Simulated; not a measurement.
## One crystal, many levels of theory: HfS2/HfS2 (1T bilayer)

Which level of theory is worth its cost for the gap of HfS2/HfS2 (1T bilayer)?

Calculated with an electronic-structure code; density functionals, hybrids and G0W0, plane waves, PAW.

### Step 1. The structure

The cell holds 6 atoms: 2 Hf and 4 S. Its edges and angles: a = 3.569 Å, b = 3.569 Å, c = 41.200 Å, α = 90.0°, β = 90.0°, γ = 120.0°. Regions: layer 1 (HfS2), 3 atoms (1 Hf and 2 S); layer 2 (HfS2), 3 atoms (1 Hf and 2 S). Vacuum lies along c.

The structure was relaxed with PBEsol-D3(BJ). At the settings of the band run the largest force is still 0.07 eV/Å. The runs that relaxed it are not among those shown. Spin-orbit coupling is left out unless a step names it. The Coulomb interaction is cut off across the vacuum.

### Step 2. PBEsol on the 6×6×1 mesh

Levels along a band path, at the cheap level, show where the edges lie and whether the meshes to come will hold them.

This step: DFT, PBEsol, plane waves, PAW; PAW set soft_1.

File input.yaml:

```yaml
crystal:
  lattice:
    - [3.5688678233, 0.0, 0.0]
    - [-1.7844339116, 3.0907301977, 0.0]
    - [0.0, 0.0, 41.2]
  atoms:
    - { symbol: Hf, position: [0.0, 0.0, 0.4258347697] }
    - { symbol: S, position: [0.3333333333, 0.6666666667, 0.4609932661] }
    - { symbol: S, position: [0.6666666667, 0.3333333333, 0.3905343352] }
    - { symbol: Hf, position: [0.6666666667, 0.3333333333, 0.5741652303] }
    - { symbol: S, position: [0.0, 0.0, 0.6094656648] }
    - { symbol: S, position: [0.3333333333, 0.6666666667, 0.5390067339] }
  periodic: [true, true, false]
kpoints:
  mp_grid: { grid: [6, 6, 1] }
  band_path:
    path:
      - [0, 0, 0]
      - [0.5, 0, 0]
      - [0.3333333333333, 0.3333333333333, 0]
      - [0, 0, 0]
    npoints: 10
hamiltonian:
  xc: pbesol
  pseudopotentials: { kind: paw, paw: { folder: soft_1 }, xc_functional: pbe }
scf:
  occupations: { method: fermi_dirac, width: 0.02 }
  n_extra_bands: 6
output:
  eigenvalues: true
  forces: true
  stress: true
  write_density: true
  write_potential: true
  elf: true
  volumetric_format: npy
```

Command:

```sh
$ dft run input.yaml --threads 8 --pin off --max-ram 17510MiB --backend cpu --events-out ev --progress --plain --runs-dir out
```

Numbers of over 12 decimals in the logs are rounded to 6 here.

The log of the run:

```text
scf.n_extra_bands = 6 over 38 filled bands (N_el = 76.0): the run solves 44 bands
Engine: dft, aarch64-unknown-linux-gnu
Pseudopotentials: kind: paw
Pseudopotential: Hf, paw, valence charge 26, recommended cutoff 420 eV (normal), soft_1/Hf.paw
Pseudopotential: S, paw, valence charge 6, recommended cutoff 420 eV (normal), soft_1/S.paw
Functional definition: PBEsol
  exchange = pbesol_x
  correlation = pbesol_c
Crystal: 6 atoms, lattice volume = 454.453 Å³
Basis set: ecut = 420 eV, 8759 PW (Γ), exchange–correlation on 48×48×576 points (8 copies of the dense FFT grid, shifted against one another)
Bands: 44, of which v1, the nominal top of the filled ones, is band 38 counted from 1 (37 counted from 0)
Symmetry: 12 space group operations
Space group: P-3m1 (ITA 164), of the structure as read, at distance tolerance 7.7e-5 Å
k-points: 7 of 36
Non-local potential: Hf, projectors of the file, l = 0: 3, l = 1: 2, l = 2: 2, l = 3: 3
Non-local potential: S, projectors of the file, l = 0: 2, l = 1: 2, l = 2: 1
PAW form: soft (Blöchl's): semilocal exchange-correlation on the pseudo side does not see the compensation charge
PAW frozen core: Hf, regenerated for the run's functional, and the local potential with it (the file was generated under x = pbe(κ = 0.804, μ = 0.219515), c = pbe(β = 0.066725))
PAW frozen core: S, regenerated for the run's functional, and the local potential with it (the file was generated under x = pbe(κ = 0.804, μ = 0.219515), c = pbe(β = 0.066725))
PAW one-centre angular grid: Hf, 590 points (default); XC on 64 Gauss nodes
PAW one-centre angular grid: S, 110 points (default); XC on 64 Gauss nodes
Initial density: superposition of atomic densities (neutral atoms: chi_scale 0, normalization atom)
Initial wavefunctions: pseudopotential atomic-orbital guess
Functional: x = pbesol(κ = 0.804, μ = 0.123457), c = pbesol(β = 0.046)
SCF iter   1: F=—  HF=-34748.141082 eV  |F-HF|=—  |Δ(HF+E_count)|=         —  Δρ=2.69e-2  dr2=4.90e0  ethr=3.10e-3  ⟨swp⟩=17.0  Hψ=2098  notcnv=0
preconditioner: auto → Resta (q_TF=auto, 2.025 Å⁻¹)  ε∞=2.5  [insulator: Δε(μ)=1.726 eV  Ē_g=10.946 eV  σ=0.020 eV  W_gap=1.00  n_scr=26 (ndim 8)  ℏωp=13.5 eV  f_vac=0.695  D(μ)=0.00/eV (n_scr^D=0)  ε∞_Penn≈2.5  vacuum switching on, ρ_ref=8.7e-3 e/Å³]
SCF iter   2: F=—  HF=-34746.696370 eV  |F-HF|=—  |Δ(HF+E_count)|=    1.44e0  Δρ=1.05e-2  dr2=5.65e-1  ethr=3.10e-3  ⟨swp⟩=4.3  Hψ=735  notcnv=0  defer=11
SCF iter   3: F=—  HF=-34746.578627 eV  |F-HF|=—  |Δ(HF+E_count)|=   1.18e-1  Δρ=5.08e-3  dr2=1.10e-1  ethr=7.43e-4  ⟨swp⟩=3.4  Hψ=717  notcnv=0  defer=11
SCF iter   4: F=—  HF=-34746.567688 eV  |F-HF|=—  |Δ(HF+E_count)|=   1.09e-2  Δρ=2.13e-3  dr2=1.41e-2  ethr=1.45e-4  ⟨swp⟩=3.6  Hψ=716  notcnv=0  defer=11
SCF iter   5: F=—  HF=-34746.570283 eV  |F-HF|=—  |Δ(HF+E_count)|=   2.59e-3  Δρ=5.97e-4  dr2=1.13e-2  ethr=1.85e-5  ⟨swp⟩=3.7  Hψ=724  notcnv=0  defer=11
SCF iter   6: F=—  HF=-34746.568993 eV  |F-HF|=—  |Δ(HF+E_count)|=   1.29e-3  Δρ=2.26e-4  dr2=9.31e-4  ethr=1.49e-5  ⟨swp⟩=3.1  Hψ=517  notcnv=0  defer=11
SCF iter   7: F=—  HF=-34746.568989 eV  |F-HF|=—  |Δ(HF+E_count)|=   4.45e-6  Δρ=1.18e-4  dr2=6.03e-5  ethr=1.23e-6  ⟨swp⟩=3.1  Hψ=694  notcnv=0  defer=11
SCF iter   8: F=—  HF=-34746.569179 eV  |F-HF|=—  |Δ(HF+E_count)|=   1.90e-4  Δρ=4.76e-5  dr2=1.40e-5  ethr=7.93e-8  ⟨swp⟩=3.0  Hψ=688  notcnv=0  defer=11
SCF iter   9: F=—  HF=-34746.569195 eV  |F-HF|=—  |Δ(HF+E_count)|=   1.67e-5  Δρ=9.29e-6  dr2=5.35e-7  ethr=1.84e-8  ⟨swp⟩=3.0  Hψ=685  notcnv=0  defer=11
SCF iter  10: F=-34746.569196 eV  HF=-34746.569196 eV  |F-HF|=8.33e-9  |Δ(HF+E_count)|=   3.52e-7  Δρ=3.04e-6  dr2=3.23e-8  ethr=1.32e-10  ⟨swp⟩=29.3  Hψ=3987  notcnv=0
SCF 1 converged in 10 iterations: F = -34746.569196 eV  dr2 = 3.23e-8
[...]
NSCF: frozen V_eff on 31 k-points
WARN: The input density's exchange-correlation potential varies sharply where the density is thin. Do not read a vacuum level from v_tot or v_xc, or from such a field of the output density. On a cell that repeats whose density bears no net charge and no dipole along the vacuum's axis use v_es (v_loc + v_h of the components); under efield.dipole_correction with no amplitude use v_es + v_field, which holds any external [...]
SCF converged after 10 iterations
Free energy (F): -34746.569196 eV
Harris-Foulkes:  -34746.569196 eV  (|F-HF|=8.33e-9)
Internal energy: -34746.569196 eV  (E = F + TS)
E sigma→0 (E₀):  -34746.569196 eV
Fermi energy:    -5.791691 eV
--- Per-component energies (eV) ---
  E_band       = -1574.397439
  E_kinetic    = 1236.323444
  E_local      = -332373.973014  (includes V_loc(G=0)·N_el)
  E_nonlocal   = 274.867554
  E_hartree    = 165146.425331
  E_xc         = -881.034478
  E_vxc        = -839.198009  (∫ρ·V_xc dr)
  E_paw        = -17523.439898  (= ΣΔE_a)
  E_vpaw       = -165.236524  (= ΣTr[D̂ρ^β])
  E_aug_tail   = 0.000174  (compensation charges beyond the density's cutoff)
  E_ewald      = 149371.511782
  E_core_change = 2.749910  (= ΣΔE_core)
  E_smearing   = -0.000000  (= −TS)
  E_closure    = -0.000000  (closes the sum)
  Σ components = -34746.569196   (vs F -34746.569196, Δ=0.00e0)
--- Forces (eV/Å), atoms counted from 1 ---
  atom   1  Hf     0.00000000    -0.00000000    -0.07222519
  atom   2  S      0.00000000    -0.00000000    -0.03219631
  atom   3  S     -0.00000000     0.00000000    -0.05508497
  atom   4  Hf    -0.00000000     0.00000000     0.07222519
  atom   5  S      0.00000000    -0.00000000     0.05508497
  atom   6  S     -0.00000000     0.00000000     0.03219631
  max |Σ_I F_I| component: 2.78e-17 eV/Å
--- 2D stress c σ (N/m, compression-positive) ---
        2.167857       0.000000       0.000000
        0.000000       2.167857       0.000000
        0.000000       0.000000       0.000000
  P = ½ c Tr σ = 2.1679 N/m
--- Band table (eV; the first three rows and the last of 7) ---
  k-point 0: bands = [... 34 lower, -6.3155, -6.3155, -6.2210, -6.2210, -4.3149, -4.3149, -4.3123, -4.3123, ... 2 higher]
  k-point 1: bands = [... 34 lower, -7.2364, -6.9465, -6.8673, -6.4659, -4.5115, -4.4441, -3.4941, -3.4619, ... 2 higher]
  k-point 2: bands = [... 34 lower, -7.5554, -7.4024, -7.3201, -6.9933, -5.1392, -4.9365, -2.5293, -2.4901, ... 2 higher]
  k-point 6: bands = [... 34 lower, -8.3003, -8.2135, -8.2135, -7.7334, -3.5042, -3.5042, -2.8704, -2.7034, ... 2 higher]
```

It took 5 s on 8 threads of Arm Neoverse V1, shared host; peak memory 1.2 GiB; 36 s of CPU time.

Numbers from this step:

| Quantity | Value |
| --- | --- |
| filled bands | 38 |
| gap | 0.8666 eV |
| valence top at | Γ |
| conduction bottom at | M |
| least direct gap | 1.738 eV |
| cell height | 41.2 Å |
| thickness between outer atoms | 9.020 Å |
| ionisation potential (top face) | 6.221 eV |
| electron affinity (top face) | 5.354 eV |

The gap is indirect, with the least direct gap 0.87 eV higher.

### Step 3. PBEsol+SOC on the 6×6×1 mesh

Spin-orbit coupling can split or shift the edges; a non-collinear run measures by how much.

This step: DFT, PBEsol with spin-orbit coupling, plane waves, PAW; PAW set soft_1.

input.yaml: that of step 2 with these lines changed.

```diff
@@ -17,13 +17,16 @@
     path:
-      - [0, 0, 0]
-      - [0.5, 0, 0]
-      - [0.3333333333333, 0.3333333333333, 0]
-      - [0, 0, 0]
-    npoints: 10
+      - [0.0, 0.0, 0.0]
+      - [0.5, 0.0, 0.0]
+      - [0.3333333333, 0.3333333333, 0.0]
+      - [0.25, 0.0, 0.0]
+    npoints: 1
 hamiltonian:
   xc: pbesol
-  pseudopotentials: { kind: paw, paw: { folder: soft_1 }, xc_functional: pbe }
+  pseudopotentials: { kind: paw_fr, paw: { folder: soft_1 }, xc_functional: pbe }
 scf:
   occupations: { method: fermi_dirac, width: 0.02 }
-  n_extra_bands: 6
+  n_extra_bands: 12
+magnetization:
+  noncollinear: true
+  spin_orbit: true
 output:
@@ -32,5 +35 @@
   stress: true
-  write_density: true
-  write_potential: true
-  elf: true
-  volumetric_format: npy
```

The log of the run:

```text
[...]
non-collinear run that drives no moment, with spin-orbit: no starting moment large enough to seed its density (crystal.atoms[].spin), no starting occupations that ask for one, no magnetisation constraint and no magnetic field, so the semilocal B_xc is pinned to zero
Crystal: 6 atoms, lattice volume = 454.453 Å³
Basis set: ecut = 420 eV, 8759 PW (Γ), exchange–correlation on 48×48×576 points (8 copies of the dense FFT grid, shifted against one another)
Bands: 88, of which v1, the nominal top of the filled ones, is band 76 counted from 1 (75 counted from 0)
Symmetry: 12 space group operations + 12 with time reversal
[...]
k-points: 7 of 36
Projection manifold: j_resolved (fully-relativistic pseudo-atomic orbitals)
[...]
atom   2  S      0.00000000    -0.00000000    -0.04644977
  atom   3  S     -0.00000000     0.00000000    -0.04094135
  atom   4  Hf    -0.00000000     0.00000000     0.07263545
  atom   5  S      0.00000000    -0.00000000     0.04094135
  atom   6  S     -0.00000000     0.00000000     0.04644977
  max |Σ_I F_I| component: 1.39e-17 eV/Å
--- 2D stress c σ (N/m, compression-positive) ---
        1.956498       0.000000       0.000000
        0.000000       1.956498       0.000000
        0.000000       0.000000       0.000000
  P = ½ c Tr σ = 1.9565 N/m
--- Band table (eV; the first three rows and the last of 7) ---
  k-point 0: bands = [... 72 lower, -6.2475, -6.2475, -6.1515, -6.1515, -4.3492, -4.3492, -4.3233, -4.3233, ... 8 higher]
  k-point 1: bands = [... 72 lower, -6.8525, -6.8525, -6.4581, -6.4581, -4.5084, -4.5084, -4.4414, -4.4414, ... 8 higher]
  k-point 2: bands = [... 72 lower, -7.2948, -7.2948, -6.9779, -6.9779, -5.1318, -5.1318, -4.9309, -4.9309, ... 8 higher]
  k-point 6: bands = [... 72 lower, -8.1775, -8.1775, -7.7286, -7.7286, -3.5092, -3.5092, -3.5084, -3.5084, ... 8 higher]
[key lines of the parts left out:]
SCF converged after 11 iterations
Magnetization: |M| = 0.0000 μB,  M = (+0.0000, +0.0000, +0.0000) μB
Free energy (F): -34783.053677 eV
Fermi energy:    -5.760446 eV
```

It took 26 s on 8 threads; peak memory 3.2 GiB; 3.1 min of CPU time.

This step gave:

```yaml
gap: 0.8039 eV
valence_top_at: Γ
conduction_bottom_at: M
least_direct_gap: 1.739 eV
cell_height: 41.2 Å
thickness_between_outer_atoms: 9.020 Å
ionisation_potential_top_face: 6.151 eV
electron_affinity_top_face: 5.348 eV
```

The gap stands −0.06 eV against PBEsol.

### Step 4. HSE06 on the 6×6×1 mesh

HSE06 mixes in a quarter of exact exchange at short range. Exchange couples all pairs of k points, which makes a full band path dear, so levels are read on the mesh and at chosen points.

This step: DFT, HSE06, plane waves, PAW; PAW set soft_1.

input.yaml, the sections that differ from step 3:

```yaml
hamiltonian:
  xc: hse06
  pseudopotentials: { kind: paw, paw: { folder: soft_1 } }
scf:
  occupations: { method: fixed }
  n_extra_bands: 6
output:
  eigenvalues: true
  write_density: true
  write_potential: true
  elf: true
  volumetric_format: npy
# crystal, kpoints: as in step 3
# magnetization: removed
```

The log of the run:

```text
[...]
davidson cushion auto → on  (no smearing: the cushion is to keep the highest requested band from converging to the state above it; pin scf.eigensolver.cushion to override)
Crystal: 6 atoms, lattice volume = 454.453 Å³
Basis set: ecut = 420 eV, 8759 PW (Γ)
Bands: 44, of which v1, the nominal top of the filled ones, is band 38 counted from 1 (37 counted from 0)
[... 1 set-up line as in the run before ...]
[...]
k-points: 7 of 36
[...]
k-point 0: bands = [... 34 lower, -6.9679, -6.9679, -6.8688, -6.8688, -3.9255, -3.9255, -3.9217, -3.9217, ... 2 higher]
  k-point 1: bands = [... 34 lower, -7.9446, -7.6073, -7.5201, -7.1166, -4.1606, -4.0883, -3.0616, -3.0327, ... 2 higher]
  k-point 2: bands = [... 34 lower, -8.3060, -8.1557, -8.0674, -7.6799, -4.8436, -4.6442, -1.9768, -1.9336, ... 2 higher]
  k-point 6: bands = [... 34 lower, -9.1450, -9.0734, -9.0734, -8.5037, -3.0365, -3.0365, -2.3792, -2.1957, ... 2 higher]
  the weakly bound empty levels are not read free of the cell's end (exact_exchange)
[key lines of the parts left out:]
Free energy (F): -35065.198393 eV
Fermi energy:    -6.868790 eV
```

Wall time 95 s (8 threads); peak memory 7.3 GiB.

This step gave:

* gap: 1.777 eV
* valence top at: Γ
* conduction bottom at: M
* least direct gap: 2.723 eV
* ionisation potential (top face): 6.869 eV
* electron affinity (top face): 5.091 eV

The gap stands +0.91 eV against PBEsol.

### Step 5. G0W0@PBEsol, 6×6×1 mesh, 670 empty bands, screening to 75 eV, PAW set soft_1 files

Now the one-shot GW correction: screening in the RPA, then the self-energy of the levels asked for. This step takes PAW set soft_1 files.

This step: G0W0 on PBEsol, plane waves, PAW; PAW set soft_1.

File input.yaml:

```yaml
crystal:
  lattice:
    - [3.5688678233, 0.0, 0.0]
    - [-1.7844339116, 3.0907301977, 0.0]
    - [0.0, 0.0, 41.2]
  atoms:
    - { symbol: Hf, position: [0.0, 0.0, 0.4258347697] }
    - { symbol: S, position: [0.3333333333, 0.6666666667, 0.4609932661] }
    - { symbol: S, position: [0.6666666667, 0.3333333333, 0.3905343352] }
    - { symbol: Hf, position: [0.6666666667, 0.3333333333, 0.5741652303] }
    - { symbol: S, position: [0.0, 0.0, 0.6094656648] }
    - { symbol: S, position: [0.3333333333, 0.6666666667, 0.5390067339] }
  periodic: [true, true, false]
kpoints:
  mp_grid: { grid: [6, 6, 1] }
hamiltonian:
  xc: pbesol
  pseudopotentials: { kind: paw, paw: { folder: soft_1 }, xc_functional: pbe }
scf:
  occupations: { method: fixed }
  convergence: { dr2_threshold: 1.0e-10 }
gw:
  n_empty_bands: 670
  ecut_chi: 75.0
  qp_bands: [v2, c2]
  qp_kpoints: band_edges
  screening: { model: contour_deformation }
```

The log of the run:

```text
[...]
Crystal: 6 atoms, lattice volume = 454.453 Å³
Basis set: ecut = 420 eV, 8759 PW (Γ)
Bands: 46, of which v1, the nominal top of the filled ones, is band 38 counted from 1 (37 counted from 0)
[... 1 set-up line as in the run before ...]
[...]
k-points: 7 of 36
[...]
1    40     -4.4440   -10.5919    -4.2744   -15.5580  0.7352    -3.7351    -3.7522  root
[...]
4    37     -7.2196   -18.2430     2.3589   -15.4064  0.7097    -7.7062    -7.6972  root
     4    38     -6.6529   -18.3220     2.0585   -15.8443  0.7199    -7.0777    -7.0720  root
     4    39     -4.0819   -10.4857    -4.5157   -15.6903  0.7280    -3.3751    -3.3929  root
     4    40     -3.9083   -10.5981    -4.5744   -15.8684  0.7245    -3.1929    -3.2125  root
[key lines of the parts left out:]
SCF converged after 14 iterations
Free energy (F): -34746.569323 eV
Fermi energy:    -6.220928 eV
```

It took 5.7 min on 8 threads; peak memory 9 GiB.

This step gave:

- bands summed: 708
- plane waves in the screening matrix: 713
- G0W0 gap on the mesh: 1.876 eV
- k of the valence top: 0, 0, 0
- k of the conduction bottom: 0, -0.5, 0
- starting gap on the mesh: 0.8666 eV
- least direct G0W0 gap on the computed points: 2.896 eV

The gap on the mesh goes from 0.87 eV to 1.88 eV, a correction of +1.01 eV. Between the two edge states, bare exchange in place of the xc potential would open the gap by 6.52 eV, and correlation takes back 5.51 eV.

### Step 6. All levels together

Times are wall times on 8 threads of Arm Neoverse V1, shared host, good to a factor of about two. G0W0 rows are gaps on the mesh, lowered by the amount that the mesh misses the start's edges, a rough step that assumes the same correction there, and left as they are where G0W0 moved an edge. Each GW time includes its own self-consistent start, and the row with a band path holds that path's cost.

```
      level   mesh  empty bands, cutoff  gap (eV)  least direct gap (eV)     time
     PBEsol  6×6×1                    -      0.87                   1.74      5 s
 PBEsol+SOC  6×6×1                    -      0.80                   1.74     26 s
      HSE06  6×6×1                    -      1.78                   2.72     95 s
G0W0@PBEsol  6×6×1           670, 75 eV      1.88                      -  5.7 min
```

### Step 7. Results

| Quantity | Value |
| --- | --- |
| PBEsol | 0.87 eV |
| PBEsol+SOC | 0.80 eV |
| HSE06 | 1.78 eV |
| G0W0@PBEsol | 1.88 eV (708 bands) |
| how G0W0 is read | gap on the mesh, lowered by the amount that the mesh misses the start's edges, a rough step that assumes the same correction there |
| known limits | not at the basis limit; coarse mesh for a sheet; no spin-orbit coupling |

**Reading.** The lowest rung within 0.25 eV of G0W0@PBEsol is HSE06 (1.78 eV). Of the functionals, HSE06 lies nearest G0W0@PBEsol (−0.10 eV), at 0.28 times its time. Spin-orbit coupling changes the PBEsol gap by −0.06 eV; only rows marked SOC hold it. Bands and cutoff are finite, so the gap is not at the basis limit. The miss can reach some tenths of an eV and take either sign; the mesh is an error of its own. The mesh in the plane is coarse for a sheet; gap and any exciton binding can still move on denser ones.

[Paths, hosts, dates, memory and timing lines, banners, echoed tables and standing remarks are left out of the program output.]

[Logs are printed without paths, hosts, clocks, repeated set-up lines and the standing remarks that a program may print on its own settings, such as how far it seeks lower states.]

[Runs of the session that timed out or met a known fault of the program may be left out.]

[Cells called generated may have been cut or substituted from an entry of the Crystallography Open Database or the Materials Project.]

[Hosts, paths, dates, database ids (printed as entryN), source tags and the programs' standing remarks are cut or masked in the printed files.]
